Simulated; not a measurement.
## A low-energy model for MoCl2 (1T sheet): bands, U and J

How strongly is the local Coulomb interaction screened in MoCl2 (1T sheet)?

Program: an electronic-structure code. Level of theory: non-magnetic PBE, then constrained RPA, plane waves, PAW. Results are calculated unless marked as measured.

### Step 1. Starting point

The cell holds 3 atoms: 1 Mo and 2 Cl. Cell: a = 3.178 Å, b = 3.178 Å, c = 30.112 Å, α = 90.0°, β = 90.0°, γ = 120.0°. Vacuum lies along c.

The structure was relaxed with PBE. The structure was generated from a model, not taken from a measurement. The runs that relaxed it are not among those shown. The program's search for lower electronic states was switched off, so nothing shows that the state found is the lowest. The default PAW set here is soft_2. Its files were made with PBE. The Coulomb interaction is cut off across the vacuum.

### Step 2. PBE bands and orbital weights

This step: DFT, PBE, plane waves, PAW.

Input file input.yaml:

```yaml
crystal:
  lattice:
    - [0.0, 2.24745754, 2.24745754]
    - [2.24745754, -2.24745754, 0.0]
    - [17.38503569, 17.38503569, -17.38503569]
  atoms:
    - { symbol: Mo, position: [0.0, 0.0, 0.3180797022] }
    - { symbol: Cl, position: [0.3333333333, 0.6666666667, 0.3740515091] }
    - { symbol: Cl, position: [0.6666666667, 0.3333333333, 0.2621078953] }
  periodic: [true, true, false]
kpoints:
  mp_grid: { grid: [12, 12, 1] }
  band_path:
    path:
      - [0.0, 0.0, 0.0]
      - [0.5, 0.0, 0.0]
      - [0.33333333, 0.33333333, 0.0]
      - [0.0, 0.0, 0.0]
    npoints: 10
hamiltonian:
  xc: pbe
scf:
  occupations: { method: gaussian, width: 0.08 }
  n_extra_bands: 19
  max_iter: 150
  lower_state_search: "off"
output:
  eigenvalues: true
  forces: true
  stress: true
  fatbands: true
  write_density: true
  write_potential: true
  elf: true
  volumetric_format: npy
```

Run with:

```sh
> dft run input.yaml --threads 8 --pin off --max-ram 14745MiB --backend cpu --events-out ev --progress --plain --runs-dir out
```

Numbers of over 12 decimals in the logs are rounded to 6 here.

The program printed:

```text
scf.n_extra_bands = 19 over 14 filled bands (N_el = 28.0): the run solves 33 bands
Engine: dft, aarch64-unknown-linux-gnu
Pseudopotentials: kind: paw
Pseudopotential: Mo, paw, valence charge 14, recommended cutoff 420 eV (normal), Mo.paw
Pseudopotential: Cl, paw, valence charge 7, recommended cutoff 420 eV (normal), Cl.paw
Functional definition: PBE
  parameter kappa = 0.804
  parameter beta = 0.066725
  exchange = pbe_x(kappa = kappa, mu = beta*pi^2/3)
  correlation = pbe_c(beta = beta)
Crystal: 3 atoms, lattice volume = 263.439 Å³
Basis set: ecut = 420 eV, 5213 PW (Γ), exchange–correlation on 48×48×432 points (8 copies of the dense FFT grid, shifted against one another)
Bands: 33, of which v1, the nominal top of the filled ones, is band 14 counted from 1 (13 counted from 0)
Symmetry: 12 space group operations
Space group: P-3m1 (ITA 164), of the structure as read, at distance tolerance 6.4e-5 Å
k-points: 19 of 144
Non-local potential: Mo, projectors of the file, l = 0: 3, l = 1: 2, l = 2: 2, l = 3: 1
Non-local potential: Cl, projectors of the file, l = 0: 2, l = 1: 2, l = 2: 2
PAW form: soft (Blöchl's): semilocal exchange-correlation on the pseudo side does not see the compensation charge
PAW one-centre angular grid: Mo, 590 points (default); XC on 64 Gauss nodes
PAW one-centre angular grid: Cl, 110 points (default); XC on 64 Gauss nodes
Initial density: superposition of atomic densities (neutral atoms: chi_scale 0, normalization atom), corrected by the library's trained network
Initial wavefunctions: pseudopotential atomic-orbital guess
Functional: x = pbe(κ = 0.804, μ = 0.219515), c = pbe(β = 0.066725)
SCF iter   1: F=—  HF=-7116.446373 eV  |F-HF|=—  |Δ(HF+E_count)|=         —  Δρ=2.91e-3  dr2=6.69e-2  ethr=1.77e-3  ⟨swp⟩=11.8  Hψ=5238  notcnv=0  defer=147
preconditioner: auto → LDOS  [metal: Δε(μ)=0.006 eV  Ē_g=14.716 eV  σ=0.080 eV  W_gap=0.04  n_scr=16 (ndim 8)  ℏωp=10.2 eV  f_vac=0.762  D(μ)=2.28/eV (n_scr^D=12)  β→1.0]
SCF iter   2: F=—  HF=-7116.436781 eV  |F-HF|=—  |Δ(HF+E_count)|=   9.59e-3  Δρ=1.66e-3  dr2=4.87e-3  ethr=2.39e-4  ⟨swp⟩=3.5  Hψ=1177  notcnv=0  defer=246
SCF iter   3: F=—  HF=-7116.436285 eV  |F-HF|=—  |Δ(HF+E_count)|=   4.96e-4  Δρ=7.55e-4  dr2=2.06e-3  ethr=1.74e-5  ⟨swp⟩=3.2  Hψ=905  notcnv=0  defer=246
SCF iter   4: F=—  HF=-7116.435813 eV  |F-HF|=—  |Δ(HF+E_count)|=   4.73e-4  Δρ=2.86e-4  dr2=2.57e-4  ethr=7.35e-6  ⟨swp⟩=2.4  Hψ=620  notcnv=0  defer=246
SCF iter   5: F=—  HF=-7116.435766 eV  |F-HF|=—  |Δ(HF+E_count)|=   4.63e-5  Δρ=4.57e-5  dr2=1.69e-5  ethr=9.16e-7  ⟨swp⟩=2.5  Hψ=700  notcnv=0  defer=246
SCF iter   6: F=—  HF=-7116.435758 eV  |F-HF|=—  |Δ(HF+E_count)|=   8.63e-6  Δρ=1.11e-5  dr2=5.20e-7  ethr=6.03e-8  ⟨swp⟩=3.2  Hψ=865  notcnv=0  defer=246
SCF iter   7: F=-7116.435758 eV  HF=-7116.435758 eV  |F-HF|=4.76e-8  |Δ(HF+E_count)|=   6.78e-7  Δρ=2.74e-6  dr2=1.29e-8  ethr=3.57e-10  ⟨swp⟩=31.7  Hψ=8323  notcnv=0
SCF 1 converged in 7 iterations: F = -7116.435758 eV  dr2 = 1.29e-8
  greatest PAW one-centre occupation: 0.998 electrons in one spin orbital (limit 2), on the Mo atom at site 0 (counted from 0), in its partial waves of l = 0
NSCF: frozen V_eff on 31 k-points
WARN: The input density's exchange-correlation potential varies sharply where the density is thin. Do not read a vacuum level from v_tot or v_xc, or from such a field of the output density. On a cell that repeats whose density bears no net charge and no dipole along the vacuum's axis use v_es (v_loc + v_h of the components); under efield.dipole_correction with no amplitude use v_es + v_field, which holds any external [...]
SCF converged after 7 iterations
Free energy (F): -7116.435758 eV
Harris-Foulkes:  -7116.435758 eV  (|F-HF|=4.76e-8)
Internal energy: -7116.427627 eV  (E = F + TS)
E sigma→0 (E₀):  -7116.431693 eV
Entropy (-TS):   -0.008131 eV (-2.710 meV/atom)
Fermi energy:    -3.938987 eV
--- Per-component energies (eV) ---
  E_band       = -597.653803
  E_kinetic    = 765.021590
  E_local      = -50444.038975  (includes V_loc(G=0)·N_el)
  E_nonlocal   = 201.473578
  E_hartree    = 24745.072455
  E_xc         = -397.072718
  E_vxc        = -472.333911  (∫ρ·V_xc dr)
  E_paw        = -4520.156378  (= ΣΔE_a)
  E_vpaw       = -137.926658  (= ΣTr[D̂ρ^β])
  E_aug_tail   = 0.000224  (compensation charges beyond the density's cutoff)
  E_ewald      = 22533.272598
  E_smearing   = -0.008131  (= −TS)
  E_closure    = -0.000000  (closes the sum)
  Σ components = -7116.435758   (vs F -7116.435758, Δ=0.00e0)
--- Forces (eV/Å), atoms counted from 1 ---
  atom   1  Mo    -0.00000000     0.00000000     0.00000000
  atom   2  Cl    -0.00812975    -0.00812975     0.00812975
  atom   3  Cl     0.00812975     0.00812975    -0.00812975
  max |Σ_I F_I| component: 3.47e-18 eV/Å
--- 2D stress c σ (N/m, compression-positive) ---
       -0.114452       0.057226      -0.057226
        0.057226      -0.114452      -0.057226
       -0.057226      -0.057226      -0.114452
  P = ½ c Tr σ = -0.1717 N/m
--- Band table (eV; the first three rows and the last of 19) ---
  k-point 0: bands = [... 10 lower, -7.4532, -7.4532, -6.1679, -4.9797, -4.9797, -3.0672, -3.0672, -1.0527 (-1.0529°), ... 15 higher]
  k-point 1: bands = [... 10 lower, -7.9579, -7.5996, -6.0566, -5.0081, -4.8229, -3.1631, -3.0333, -0.8064 (-0.8066°), ... 15 higher]
  k-point 2: bands = [... 10 lower, -8.9089, -7.8965, -5.9948, -4.9871, -4.4514, -3.1977, -2.9301, -0.2475 (-0.2481°), ... 15 higher]
  k-point 18: bands = [... 10 lower, -9.9831, -9.9831, -4.5269, -4.5269, -3.5370, -2.2135, -2.2135, 1.7028, ... 15 higher]
  ° read free of the cell's end (the report's vacuum.weakly_bound_levels)
  °? not known for the slab's own: over its row's bound_up_to_ev there, or no deeper under its free states than its continued_xc_part_ev in size
```

Elapsed: 3.6 s, on 8 threads of Arm Neoverse V2, shared host; peak memory 0.8 GiB.

The electronic bands at the labelled points (eV, zero at the Fermi level):

```tsv
point	band 11	band 12	band 13	band 14	band 15	band 16	band 17	band 18
Γ	-3.51	-3.51	-2.23	-1.04	-1.04	0.87	0.87	2.89
halfway	-5.16	-4.20	-2.30	-0.68	-0.03	1.02	1.15	4.33
M	-5.47	-4.44	-2.98	1.00	1.16	1.43	2.31	3.79
halfway	-5.68	-5.45	-1.99	0.43	0.83	1.28	2.23	5.17
K	-6.04	-6.04	-0.59	-0.59	0.40	1.73	1.73	5.64
halfway	-5.17	-4.78	-1.59	-1.38	0.51	0.92	1.46	4.70
Γ	-3.51	-3.51	-2.23	-1.04	-1.04	0.87	0.87	2.89
```

Of the projections kept (Mo 4d, Cl 3p), the largest for each band there; the rest of the weight can lie on other orbitals:

```tsv
point	band 11	band 12	band 13	band 14	band 15	band 16	band 17	band 18
Γ	Cl 3p 0.99	Cl 3p 0.99	Mo 4d 0.74	Mo 4d 0.95	Mo 4d 0.95	Mo 4d 0.66	Mo 4d 0.66	Mo 4d 0.06
M	Cl 3p 0.97	Cl 3p 0.99	Mo 4d 0.87	Mo 4d 0.78	Mo 4d 0.92	Mo 4d 0.76	Mo 4d 0.63	Cl 3p 0.01
K	Cl 3p 0.78	Cl 3p 0.78	Mo 4d 0.80	Mo 4d 0.80	Mo 4d 0.86	Mo 4d 0.65	Mo 4d 0.65	Cl 3p 0.07
Γ	Cl 3p 0.99	Cl 3p 0.99	Mo 4d 0.74	Mo 4d 0.95	Mo 4d 0.95	Mo 4d 0.66	Mo 4d 0.66	Mo 4d 0.06
```

Valence density in the ca plane at fractional y = 0.000, with atoms of Mo within 0.2 Å of it. It is the smooth field of the valence electrons, not physical close to the nuclei.

Ten steps, logarithmic in the rise over the least value, from '0' (0.0 e/Å³) to '9' (6.4 e/Å³), each cell a mean:
```
00000000000000000011235899853211000000000000
00000000000000000112334678643321100000000000
00000000000000000124443344334443100000000000
00000000000000000234543333334543200000000000
00000000000000000134443333334443200000000000
00000000000000000123333466533332100000000000
00000000000000000012235799753221000000000000
00000000000000000001236999963210000000000000
```
Columns run along c (16.0 Å, from fractional 0.02 to 0.56 of the cell), rows up along a (3.2 Å). Atoms in or near the plane, at fractional coordinates: Mo at (0.32, 0.00).

ELF in the ca plane at fractional y = 0.000, with atoms of Mo within 0.2 Å of it. It is the smooth field of the valence electrons, not physical close to the nuclei.

Ten even steps from '0' (0.00) to '9' (0.80), each cell a mean:
```
00000000000000000000114877852100000000000000
00000000000000000134432478423443100000000000
00000000000000002578973233237987520000000000
00000000000000013799995333359999741000000000
00000000000000013689985222248998631000000000
00000000000000001357752255225775310000000000
00000000000000000012223688732221000000000000
00000000000000000000126965962100000000000000
```
Columns run along c (16.0 Å, from fractional 0.02 to 0.56 of the cell), rows up along a (3.2 Å). Atoms in or near the plane, at fractional coordinates: Mo at (0.32, 0.00).

### Step 3. Constrained RPA: Mo t2g, bands v2 to c1, 6×6×1 mesh, medium accuracy

Constrained RPA screens the interaction with every transition except those inside the target bands, which a later many-body model would treat itself.

This step: constrained RPA on PBE, plane waves, PAW.

input.yaml, the sections that differ from step 2:

```yaml
kpoints:
  mp_grid: { grid: [12, 12, 1] }
output:
  crpa:
    kmesh: [6, 6, 1]
    target_bands: [v2, c1]
    projections: [{ species: Mo, l: d, shell: 4, orbitals: [dxz, dyz, dxy] }]
  local_orbitals:
    kmesh: [12, 12, 1]
    orbitals: [{ species: Mo, l: d, shell: 4, orbitals: [dxz, dyz, dxy] }]
    window: { bands: [v2, c1] }
    seedname: lo
# crystal, hamiltonian, scf: as in step 2
```

The program printed:

```text
[...]
Crystal: 3 atoms, lattice volume = 263.439 Å³
Basis set: ecut = 420 eV, 5213 PW (Γ)
Bands: 33, of which v1, the nominal top of the filled ones, is band 14 counted from 1 (13 counted from 0)
Symmetry: 12 space group operations
[...]
k-points: 19 of 144
[...]
SCF iter   1: F=—  HF=-7116.446412 eV  |F-HF|=—  |Δ(HF+E_count)|=         —  Δρ=2.91e-3  dr2=6.69e-2  ethr=1.77e-3  ⟨swp⟩=11.8  Hψ=5238  notcnv=0  defer=147
[...]
SCF iter   7: F=-7116.435774 eV  HF=-7116.435774 eV  |F-HF|=1.37e-8  |Δ(HF+E_count)|=   6.24e-7  Δρ=2.68e-6  dr2=1.21e-8  ethr=3.57e-10  ⟨swp⟩=20.3  Hψ=5792  notcnv=0
SCF 1 converged in 7 iterations: F = -7116.435774 eV  dr2 = 1.21e-8
[...]
NSCF: frozen V_eff on 22 k-points
[...]
cRPA screening: q 1/36
cRPA screening: q 2/36
cRPA screening: q 8/36 (q-point 3)
cRPA screening: q 14/36 (q-point 4)
cRPA screening: q 17/36 (q-point 8)
cRPA screening: q 23/36 (q-point 9)
cRPA screening: q 35/36 (q-point 15)
SCF converged after 7 iterations
Free energy (F): -7116.435774 eV
[...]
Internal energy: -7116.427642 eV  (E = F + TS)
E sigma→0 (E₀):  -7116.431708 eV
Entropy (-TS):   -0.008131 eV (-2.710 meV/atom)
Fermi energy:    -3.938917 eV
[...]
--- Band table (eV; the first three rows and the last of 19) ---
  k-point 0: bands = [... 10 lower, -7.4531, -7.4531, -6.1678, -4.9796, -4.9796, -3.0671, -3.0671, -1.0515, ... 15 higher]
  k-point 1: bands = [... 10 lower, -7.9578, -7.5995, -6.0565, -5.0080, -4.8229, -3.1631, -3.0332, -0.8050, ... 15 higher]
  k-point 2: bands = [... 10 lower, -8.9089, -7.8965, -5.9947, -4.9871, -4.4513, -3.1976, -2.9301, -0.2461, ... 15 higher]
  k-point 18: bands = [... 10 lower, -9.9830, -9.9830, -4.5268, -4.5268, -3.5370, -2.2134, -2.2134, 1.7029, ... 15 higher]
  the weakly bound empty levels are not read free of the cell's end (no_gap_told)
--- cRPA (band scheme, projected local orbitals): target bands 13..15 (1-based), 3 Wannier function(s), 6×6×1 mesh, 30 bands' worth read of 35 solved, ecut_chi 136.0 eV, v(q+G=0) probe_charge, pair densities all_electron ---
  χ-basis size per q: N_G = 855..981
  window electrons = 4.0000, filled by tetrahedron_uncorrected; constrained ε̄⁻¹(q = 0, 0) head = 0.653723; min gauge Gram eig = 0.4766
  Kanamori averages over each shell's own Wannier functions (sites counted from 0, functions from 1):
    Site 0, 4D, 3 of 5 d orbitals (Wannier functions 1, 2, 3; wannier90's mr 2, 3, 5):
      screened: U = 3.0209 eV, U' = 2.4645 eV, J = 0.2540 eV
      screened, to within: U = 6.9e-3 eV, U' = 6.9e-3 eV, J = 4.9e-4 eV
      bare: V = 10.6074 eV, V' = 9.7932 eV, J = 0.3787 eV
  Hermiticity witness max|P − P†| over intra, direct and exchange elements: 4.44e-15 eV (screened), 2.63e-17 eV (bare)
  Reality witness max|Im| over intra, direct and exchange elements: 7.83e-17 eV (screened), 4.92e-17 eV (bare)
```

The job ended after 30 s (8 threads; peak memory 2.3 GiB).

This step gave:

```yaml
u: 3.021 eV
u_prime_inter_orbital: 2.464 eV
j: 0.2540 eV
bare_v: 10.61 eV
bare_j: 0.3787 eV
stated_bound_on_u: 0.006850 eV
u_over_bare_v: 0.2848
electrons_in_the_window: 4.000
head_of_the_constrained_inverse_dielectric_matrix: 0.6537
least_eigenvalue_of_the_projection_s_overlap: 0.4766
target_functions: 3
bands_in_the_sums: 30
r_m_s_miss_of_the_model_bands: 0.002433 eV
width_of_the_target_bands: 4.144 eV
weight_of_the_projected_orbitals_in_the_window: 0.8317
```

On the Mo t2g shell, screening brings the on-site interaction from 10.6 eV down to U = 3.02 eV.

Kanamori averages over each shell's functions. Crpa shells, by row:

```tsv
site	element	shell	orbitals	U (eV)	U' (eV)	J (eV)	bare V (eV)	bare V' (eV)	bare J (eV)	bound on U (eV)
1	Mo	4D	3	3.021	2.464	0.254	10.61	9.793	0.3787	0.00685
```

Density-density elements U_iijj, eV. U matrix, by row:

```tsv
orbital	Mo1 dxz	Mo1 dyz	Mo1 dxy
Mo1 dxz	3.021	2.464	2.464
Mo1 dyz	2.464	3.021	2.464
Mo1 dxy	2.464	2.464	3.021
```

Exchange elements U_ijji, eV. J matrix, by row:

```tsv
orbital	Mo1 dxz	Mo1 dyz	Mo1 dxy
Mo1 dxz	-	0.254	0.254
Mo1 dyz	0.254	-	0.254
Mo1 dxy	0.254	0.254	-
```

Projected local orbitals of the target window. Electronic bands along the path, in eV, zero at the Fermi level; # counts the bands kept:

```tsv
point	#1	#2	#3
Γ	-2.23	-1.04	-1.04
halfway	-2.30	-0.68	-0.03
M	-2.98	1.00	1.16
halfway	-1.99	0.43	0.83
K	-0.59	-0.59	0.40
halfway	-1.59	-1.38	0.51
Γ	-2.23	-1.04	-1.04
```

The same for Kohn-Sham, solved directly:

```tsv
point	#1	#2	#3
Γ	-2.23	-1.04	-1.04
M	-2.98	1.00	1.16
K	-0.59	-0.59	0.40
Γ	-2.23	-1.04	-1.04
```

The first set of electronic bands as a text plot (rows in eV):

```
    1.1 |                 ******
    0.9 |               ****  ******         *****
    0.7 |                           **            **
    0.6 |             ****        *   **   **       **
    0.4 |                          *    ***
    0.2 |           ****            *
    0.0 |         **                 *                ***
   -0.1 |                             **
   -0.3 |       **  **
   -0.5 |                               *  **            **
   -0.7 |     **  **                     **
   -0.8 |   **                          *  ****            **
   -1.0 |*********                             ***           ****
   -1.2 |                             **     **          ****
   -1.3 |                            *         **********
   -1.5 |                                           **
   -1.7 |                           *                 ***
   -1.9 |                                                **
   -2.0 |   ****                   *                       **
   -2.2 |***    **                *                          ****
   -2.4 |         **
   -2.5 |           **          **
   -2.7 |             **       *
   -2.9 |               *******
         Γ                   M           K                      Γ
```

Onsite levels, by row:

```tsv
orbital	level less Fermi level (eV)
Mo1 dxz	-0.6526
Mo1 dyz	-0.6526
Mo1 dxy	-0.6526
```

Largest distinct elements between sites. Hoppings, by row:

```tsv
from	to	cell	distance (Å)	t (eV)
Mo1 dxy	Mo1 dxy	0 -1 0	3.178	-0.7833
Mo1 dyz	Mo1 dyz	-1 -1 0	3.178	0.1788
Mo1 dxz	Mo1 dyz	0 1 0	3.178	-0.1096
Mo1 dxz	Mo1 dxy	1 1 0	3.178	0.0576
Mo1 dyz	Mo1 dyz	-2 0 0	6.357	0.0244
Mo1 dxz	Mo1 dyz	1 2 0	5.505	0.0231
Mo1 dyz	Mo1 dyz	3 0 0	9.535	-0.0204
Mo1 dyz	Mo1 dxy	-2 -2 0	6.357	0.0187
Mo1 dxz	Mo1 dyz	2 1 0	5.505	0.0147
Mo1 dyz	Mo1 dyz	-2 -2 0	6.357	0.0127
Mo1 dxy	Mo1 dxy	2 3 0	8.409	-0.0124
Mo1 dxz	Mo1 dxz	1 -1 0	5.505	0.0108
```

(Continued in part 2 of 2.)

[Paths, hosts, dates, memory and timing lines, banners, echoed tables and standing remarks are left out of the program output.]

[Logs are printed without paths, hosts, clocks, repeated set-up lines and the standing remarks that a program may print on its own settings, such as how far it seeks lower states.]

[Runs of the session that timed out or met a known fault of the program may be left out.]

[Hosts, paths, dates, database ids (printed as entryN), source tags and the programs' standing remarks are cut or masked in the printed files.]
